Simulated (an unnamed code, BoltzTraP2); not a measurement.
# Band extrema and thermoelectric coefficients of KMgBr3 (invented, perovskite type)

Aim: where do the bands of KMgBr3 (invented, perovskite type) have their extrema, how heavy are electrons and holes, and what Seebeck coefficient follows?

Calculated with the unnamed code; DFT PBE, scalar-relativistic, plane waves, PAW.

### Step 1. Starting point

Symmetry: Pm-3m, No. 221, cubic system. The conventional cell has a = 5.360 Å, b = 5.360 Å, c = 5.360 Å, α = 90.00°, β = 90.00°, γ = 90.00°. Nearest to K lie 12 Br at 3.79 Å. Nearest to Mg lie 6 Br at 2.68 Å. Nearest to Br lie 2 Mg at 2.68 Å and 4 K at 3.79 Å. Farther neighbours and most contacts between anions are not listed.

### Step 2. A first look on a coarse mesh

A cheap first run: it tells metal from semiconductor and sets the mesh and the occupations of what follows.

The input, input.yaml:

```yaml
crystal:
  lattice:
    - [5.36, 0.0, 0.0]
    - [0.0, 5.36, 0.0]
    - [0.0, 0.0, 5.36]
  atoms:
    - { symbol: K, position: [0.0, 0.0, 0.0] }
    - { symbol: Mg, position: [0.5, 0.5, 0.5] }
    - { symbol: Br, position: [0.5, 0.5, 0.0] }
    - { symbol: Br, position: [0.5, 0.0, 0.5] }
    - { symbol: Br, position: [0.0, 0.5, 0.5] }
kpoints:
  mp_grid: { grid: [4, 4, 4] }
hamiltonian:
  xc: pbe
scf:
  occupations: { method: gaussian, width: 0.1 }
output:
  forces: true
  stress: true
  eigenvalues: true
```

Started as:

```console
dft run input.yaml --threads 4 --pin off --max-ram 9216MiB --backend cpu --events-out ev --progress --plain --runs-dir out
```

Numbers of over 12 decimals in the logs are rounded to 6 here.

Log:

```text
Engine: dft, x86_64-unknown-linux-gnu
Pseudopotentials: kind: paw
Pseudopotential: K, paw, valence charge 9, recommended cutoff 420 eV (normal), K.paw
Pseudopotential: Mg, paw, valence charge 10, recommended cutoff 420 eV (normal), Mg.paw
Pseudopotential: Br, paw, valence charge 7, recommended cutoff 420 eV (normal), Br.paw
Functional definition: PBE
  parameter kappa = 0.804
  parameter beta = 0.066725
  exchange = pbe_x(kappa = kappa, mu = beta*pi^2/3)
  correlation = pbe_c(beta = beta)
Crystal: 5 atoms, lattice volume = 153.991 Å³
Basis set: ecut = 420 eV, 2969 PW (Γ), exchange–correlation on 72×72×72 points (8 copies of the dense FFT grid, shifted against one another)
Bands: 25, of which v1, the nominal top of the filled ones, is band 20 counted from 1 (19 counted from 0)
Symmetry: 48 space group operations
Space group: Pm-3m (ITA 221), of the structure as read, at distance tolerance 5.4e-5 Å
k-points: 10 of 64
Non-local potential: K, projectors of the file, l = 0: 3, l = 1: 2, l = 2: 2
Non-local potential: Mg, projectors of the file, l = 0: 3, l = 1: 2, l = 2: 1
Non-local potential: Br, projectors of the file, l = 0: 2, l = 1: 2, l = 2: 2
PAW form: soft (Blöchl's): semilocal exchange-correlation on the pseudo side does not see the compensation charge
PAW one-centre angular grid: K, 110 points (default); XC on 64 Gauss nodes
PAW one-centre angular grid: Mg, 110 points (default); XC on 64 Gauss nodes
PAW one-centre angular grid: Br, 110 points (default); XC on 64 Gauss nodes
Initial density: superposition of atomic densities (neutral atoms: chi_scale 0, normalization atom), corrected by the library's trained network
Initial wavefunctions: pseudopotential atomic-orbital guess
Functional: x = pbe(κ = 0.804, μ = 0.219515), c = pbe(β = 0.066725)
SCF iter   1: F=—  HF=-11818.916282 eV  |F-HF|=—  |Δ(HF+E_count)|=         —  Δρ=5.20e-4  dr2=6.77e-4  ethr=1.77e-3  ⟨swp⟩=8.8  Hψ=1368  notcnv=0
preconditioner: auto → Resta (q_TF=auto, 2.179 Å⁻¹)  ε∞=2.7  [insulator: Δε(μ)=2.649 eV  Ē_g=12.448 eV  σ=0.100 eV  W_gap=1.00  n_scr=26 (ndim 8)  ℏωp=16.4 eV  f_vac=0.037  D(μ)=0.00/eV (n_scr^D=0)  ε∞_Penn≈2.7]
SCF iter   2: F=—  HF=-11818.916322 eV  |F-HF|=—  |Δ(HF+E_count)|=   4.07e-5  Δρ=2.38e-4  dr2=1.98e-4  ethr=1.69e-6  ⟨swp⟩=3.0  Hψ=630  notcnv=0
SCF iter   3: F=—  HF=-11818.916342 eV  |F-HF|=—  |Δ(HF+E_count)|=   1.99e-5  Δρ=9.78e-5  dr2=1.34e-5  ethr=4.95e-7  ⟨swp⟩=2.0  Hψ=377  notcnv=0
automatic band count: iteration 3 solves 24 bands in place of 25: the levels show a gap, and the empty bands left out lie too high to hold charge; the band table lists the bands solved (type scf.n_extra_bands for more)
SCF iter   4: F=—  HF=-11818.916752 eV  |F-HF|=—  |Δ(HF+E_count)|=   4.10e-4  Δρ=3.67e-5  dr2=2.62e-6  ethr=3.35e-8  ⟨swp⟩=2.0  Hψ=428  notcnv=0
iter 5 did not close the SCF: its close was put off for the readings that it lacked (scf_convergence_deferred on its scf_iter line)
SCF iter   5: F=-11818.916753 eV  HF=-11818.916753 eV  |F-HF|=2.28e-8  |Δ(HF+E_count)|=   1.29e-6  Δρ=7.30e-6  dr2=7.09e-8  ethr=6.56e-9  ⟨swp⟩=2.2  Hψ=384  notcnv=0
SCF iter   6: F=-11818.916753 eV  HF=-11818.916753 eV  |F-HF|=9.41e-9  |Δ(HF+E_count)|=   5.68e-9  Δρ=1.90e-6  dr2=6.75e-9  ethr=1.77e-10  ⟨swp⟩=4.4  Hψ=1072  notcnv=0
SCF 1 converged in 6 iterations: F = -11818.916753 eV  dr2 = 6.75e-9
  greatest PAW one-centre occupation: 1.000 electrons in one spin orbital (limit 2), on the Mg atom at site 1 (counted from 0), in its partial waves of l = 0
SCF converged after 6 iterations
Free energy (F): -11818.916753 eV
Harris-Foulkes:  -11818.916753 eV  (|F-HF|=9.41e-9)
Internal energy: -11818.916753 eV  (E = F + TS)
E sigma→0 (E₀):  -11818.916753 eV
Fermi energy:    3.691564 eV
--- Per-component energies (eV) ---
  E_band       = -545.672736
  E_kinetic    = 731.478878
  E_local      = -3154.681839  (includes V_loc(G=0)·N_el)
  E_nonlocal   = 318.633313
  E_hartree    = 1083.213810
  E_xc         = -959.117701
  E_vxc        = -514.788816  (∫ρ·V_xc dr)
  E_paw        = -7814.529928  (= ΣΔE_a)
  E_vpaw       = -92.741913  (= ΣTr[D̂ρ^β])
  E_aug_tail   = -0.000014  (compensation charges beyond the density's cutoff)
  E_ewald      = -2023.913270
  E_smearing   = -0.000000  (= −TS)
  E_closure    = -0.000000  (closes the sum)
  Σ components = -11818.916753   (vs F -11818.916753, Δ=0.00e0)
--- Forces (eV/Å), atoms counted from 1 ---
  atom   1  K     -0.00000000    -0.00000000    -0.00000000
  atom   2  Mg     0.00000000     0.00000000    -0.00000000
  atom   3  Br     0.00000000    -0.00000000    -0.00000000
  atom   4  Br    -0.00000000    -0.00000000     0.00000000
  atom   5  Br     0.00000000    -0.00000000     0.00000000
  max |Σ_I F_I| component: 4.01e-30 eV/Å
--- Stress (GPa, compression-positive) ---
        0.013265       0.000000       0.000000
        0.000000       0.013265       0.000000
        0.000000       0.000000       0.013265
  P = ⅓ Tr σ = 0.0133 GPa (0.133 kbar)
--- Band table (eV; the first three rows and the last of 10) ---
  k-point 0: bands = [... 16 lower, 1.5937, 1.8879, 1.8879, 1.8879, 5.0218, 6.6636, 8.5399, 8.5399]
  k-point 1: bands = [... 16 lower, 1.4249, 1.4773, 1.7914, 1.7914, 5.9792, 7.3442, 8.8438, 9.1664]
  k-point 2: bands = [... 16 lower, 1.1891, 1.3687, 1.7473, 1.7473, 7.2179, 8.6342, 8.6713, 9.8911]
  k-point 9: bands = [... 16 lower, 1.2899, 2.3566, 2.3566, 2.3566, 7.6994, 8.0072, 8.0072, 8.0072]
```

The job ended after 0.39 s (4 threads of AMD EPYC 9R45, shared host; peak memory 0.44 GiB).

In the SCF lines HF is the Harris–Foulkes energy and dr2 the Hartree energy of the density residual, in eV; the loop may stop once dr2 is under the threshold and the program's other checks hold. Hψ counts applications of the Hamiltonian.

A gap read on the k-mesh alone can miss the band edges.

This step gave:

```yaml
free_energy: -11818.9168 eV
pressure: 0.01326 GPa
energy_per_atom: -2363.7834 eV
volume_per_atom: 30.80 Å³
vbm_k: -0.5, -0.5, -0.5
cbm_k: 0, 0, 0
gap_on_the_ground_state_mesh: 2.665 eV
direct_gap_on_the_ground_state_mesh: 3.134 eV
```

The cell starts near rest (0.0 GPa), and the mesh shows a gap of 2.67 eV.

### Step 3. Relaxation

Band edges move by tens of meV for each per cent of volume, so cell and ions are relaxed before anything is read from the bands.

input.yaml, the sections that differ from step 2:

```yaml
scf:
  occupations: { method: gaussian, width: 0.02 }
output:
  forces: true
  stress: true
  eigenvalues: true
  write_density: true
  write_potential: true
  elf: true
  volumetric_format: npy
relax:
  adjacent_minimum: "off"
  f_tol: 0.005
  max_steps: 80
  cell: { stress_tol: 0.05 }
# crystal, kpoints, hamiltonian: as in step 2
```

Log:

```text
[...]
Crystal: 5 atoms, lattice volume = 153.991 Å³
Basis set: ecut = 420 eV, 2969 PW (Γ), exchange–correlation on 72×72×72 points (8 copies of the dense FFT grid, shifted against one another)
Bands: 25, of which v1, the nominal top of the filled ones, is band 20 counted from 1 (19 counted from 0)
Symmetry: 48 space group operations
[...]
k-points: 10 of 64
[...]
SCF iter   1: F=—  HF=-11818.916351 eV  |F-HF|=—  |Δ(HF+E_count)|=         —  Δρ=5.18e-4  dr2=6.81e-4  ethr=1.77e-3  ⟨swp⟩=9.8  Hψ=1421  notcnv=0
[...]
SCF iter   6: F=-11818.916753 eV  HF=-11818.916753 eV  |F-HF|=9.28e-9  |Δ(HF+E_count)|=   5.44e-9  Δρ=1.79e-6  dr2=5.96e-9  ethr=1.66e-10  ⟨swp⟩=12.1  Hψ=1845  notcnv=0
SCF 1 converged in 6 iterations: F = -11818.916753 eV  dr2 = 5.96e-9
[...]
relax step   1: F+E_penalty+E_count = -11818.91675310 eV  Δ(F+E_penalty+E_count) = +0.000e0 eV  max|allowed force component| = 1.197e-28 eV/Å  Δτ_max = 0.0000 Å  P = +0.013 GPa  Ω = 153.991 Å³  (6 SCF iters, dr2 threshold 1.00e-7 eV, accepted)
[...]
iter 1 solved again at ethr=4.90e-7 eV; its pass at ethr=3.10e-3 eV (dr2=1.96e-4 eV) is discarded
SCF iter   1: F=—  HF=-11818.916342 eV  |F-HF|=—  |Δ(HF+E_count)|=         —  Δρ=6.66e-6  dr2=6.32e-8  ethr=4.90e-7  ⟨swp⟩=3.4  Hψ=2110  notcnv=0
eigensolver tolerance schedule: the retry pair's looser diagonalisation over-reported the residual by 3099.62 of it (diagonalisation noise at 0.96 of the residual, at the tolerance the schedule requests for it); recorded, not acted on — ethr = c·dr2/N_el stays at c = 1.0e-1
[...]
SCF iter   2: F=—  HF=-11818.916753 eV  |F-HF|=—  |Δ(HF+E_count)|=   4.11e-4  Δρ=3.61e-6  dr2=2.60e-8  ethr=1.58e-10  ⟨swp⟩=3.0  Hψ=624  notcnv=0
[...]
SCF iter   5: F=-11818.916753 eV  HF=-11818.916753 eV  |F-HF|=1.46e-11  |Δ(HF+E_count)|=  5.13e-10  Δρ=2.06e-7  dr2=4.69e-11  ethr=1.00e-12  ⟨swp⟩=6.1  Hψ=1508  notcnv=0
SCF 2 converged in 5 iterations: F = -11818.916753 eV  dr2 = 4.69e-11
relax step   2: F+E_penalty+E_count = -11818.91675311 eV  Δ(F+E_penalty+E_count) = -1.615e-9 eV  max|allowed force component| = 8.117e-29 eV/Å  Δτ_max = 0.0000 Å  P = +0.013 GPa  Ω = 153.991 Å³  stress off target by 1.32e-2 GPa  SCF on the basis re-selected at this cell (its energy is not comparable with the rows above)  (5 SCF iters)
basis re-selected at this cell: Δ(F+E_penalty+E_count) = -1.615e-9 eV, ΔP = -0.000 GPa vs the last step (what re-selecting the basis moved, of the pressure what is left beyond the Pulay correction that the steps carried, after the strain that the cell walked since its last selection, with what the two solves' SCF thresholds leave and, on support functions, any second-order correction that the steps lacked; it is no m [...]
SCF converged after 5 iterations
Free energy (F): -11818.916753 eV
[...]
Internal energy: -11818.916753 eV  (E = F + TS)
E sigma→0 (E₀):  -11818.916753 eV
Fermi energy:    3.689307 eV
[...]
--- Stress (GPa, compression-positive) ---
        0.013225       0.000000       0.000000
       -0.000000       0.013225      -0.000000
        0.000000      -0.000000       0.013225
  P = ⅓ Tr σ = 0.0132 GPa (0.132 kbar)
--- Band table (eV; the first three rows and the last of 10) ---
  k-point 0: bands = [... 16 lower, 1.5938, 1.8879, 1.8879, 1.8879, 5.0218, 6.6636, 8.5400, 8.5400, ... 1 higher]
  k-point 1: bands = [... 16 lower, 1.4250, 1.4774, 1.7914, 1.7914, 5.9792, 7.3442, 8.8439, 9.1665, ... 1 higher]
  k-point 2: bands = [... 16 lower, 1.1892, 1.3687, 1.7473, 1.7473, 7.2179, 8.6343, 8.6714, 9.8911, ... 1 higher]
  k-point 9: bands = [... 16 lower, 1.2899, 2.3566, 2.3566, 2.3566, 7.6994, 8.0072, 8.0072, 8.0072, ... 1 higher]
--- Relaxed structure (1 steps of the walk, 1 accepted, 1 SCFs on fresh bases) ---
  F+E_penalty+E_count = -11818.91675311 eV   max|allowed force component| = 8.117e-29 eV/Å   (the final SCF, on the basis selected at the relaxed cell)
  cell:  # Å, volume = 153.9907 Å³
    - [5.36, 0.0, 0.0]
    - [0.0, 5.36, 0.0]
    - [0.0, 0.0, 5.36]
  atoms:
    - { symbol: K, position: [0.0, 0.0, 0.0] }
    - { symbol: Mg, position: [0.5, 0.5, 0.5] }
    - { symbol: Br, position: [0.5, 0.5, 0.0] }
    - { symbol: Br, position: [0.5, 0.0, 0.5] }
    - { symbol: Br, position: [0.0, 0.5, 0.5] }
```

The job ended after 0.84 s (4 threads; peak memory 0.47 GiB; 2.6 s of CPU time).

Little changed from the start: no atom moved by 0.005 Å and no cell edge by 0.1 %.

This step gave:

| Item | Value |
| --- | --- |
| pressure | 0.01323 GPa |

ELF in the ac plane at fractional y = 0.500, with atoms of Mg and Br within 0.2 Å of it. It is the smooth field of the valence electrons, not physical close to the nuclei.

Ten even steps from '_' (0.01) to '@' (0.87), each cell a mean:
```
____..++@@@@++..::%%@@%%--____
______::##@@@@##%%@@%%++..____
==::____--##@@@@@@%%**::__..--
%%##==....==**####++::__::++%%
@@@@%%==............__::**%%@@
##@@@@##--__..--::__..++%%@@%%
__++@@@@==__==--==::..##@@%%::
__--@@@@==..==------..##@@##..
==##@@%%==__--====....**@@@@++
@@@@@@**::____..____..==##@@@@
@@%%**::__::======--....--##@@
**==..__::**%%@@@@##==..__::++
..____..**@@@@@@@@@@%%==____..
______==%%@@##--++@@@@##::____
____..**@@@@==____##@@%%==____
```
Columns run along a (5.4 Å), rows up along c (5.4 Å). Atoms in or near the plane, at fractional coordinates: Mg at (0.50, 0.50), Br at (0.50, 0.00), Br at (0.00, 0.50).

Valence density in the ac plane at fractional y = 0.500, with atoms of Mg and Br within 0.2 Å of it. It is the smooth field of the valence electrons, not physical close to the nuclei.

Ten steps, logarithmic in the rise over the least value, from '0' (0 e/Å³) to '9' (21 e/Å³), each cell a mean:
```
000013333321000
000012333320000
000001232210000
110000111100001
221100011000122
432100244101233
233211698411233
233211799411333
333211476201233
332100111000123
211000111000011
000001222110000
000012333210000
000013333321000
000023322421000
```
Columns run along a (5.4 Å), rows up along c (5.4 Å). Atoms in or near the plane, at fractional coordinates: Mg at (0.50, 0.50), Br at (0.50, 0.00), Br at (0.00, 0.50).

Electrostatic potential energy in the ac plane at fractional y = 0.500, with atoms of Mg and Br within 0.2 Å of it. With pseudopotentials it is smooth inside the atoms' cores, unlike the true potential.

Ten even steps from '0' (-72 eV) to '9' (8 eV), each cell a mean:
```
999997200389999
999998534799999
999999888999999
999999999999999
899999888999998
358998756899973
016997401689840
016997300589830
137998534789852
679999877899987
999999999999999
999999999999999
999999766899999
999997311599999
999996100389999
```
Columns run along a (5.4 Å; values clipped at the 3rd and 97th percentile), rows up along c (5.4 Å). Atoms in or near the plane, at fractional coordinates: Mg at (0.50, 0.50), Br at (0.50, 0.00), Br at (0.00, 0.50).

(Continued in part 2 of 3.)

[Launcher and loader lines and one remark on files are left out of these logs.]

[Logs are printed without paths, hosts, clocks, repeated set-up lines and the standing remarks that a program may print on its own settings, such as how far it seeks lower states.]

[Hosts, paths, dates, database ids (printed as entryN), source tags and the programs' standing remarks are cut or masked in the printed files.]
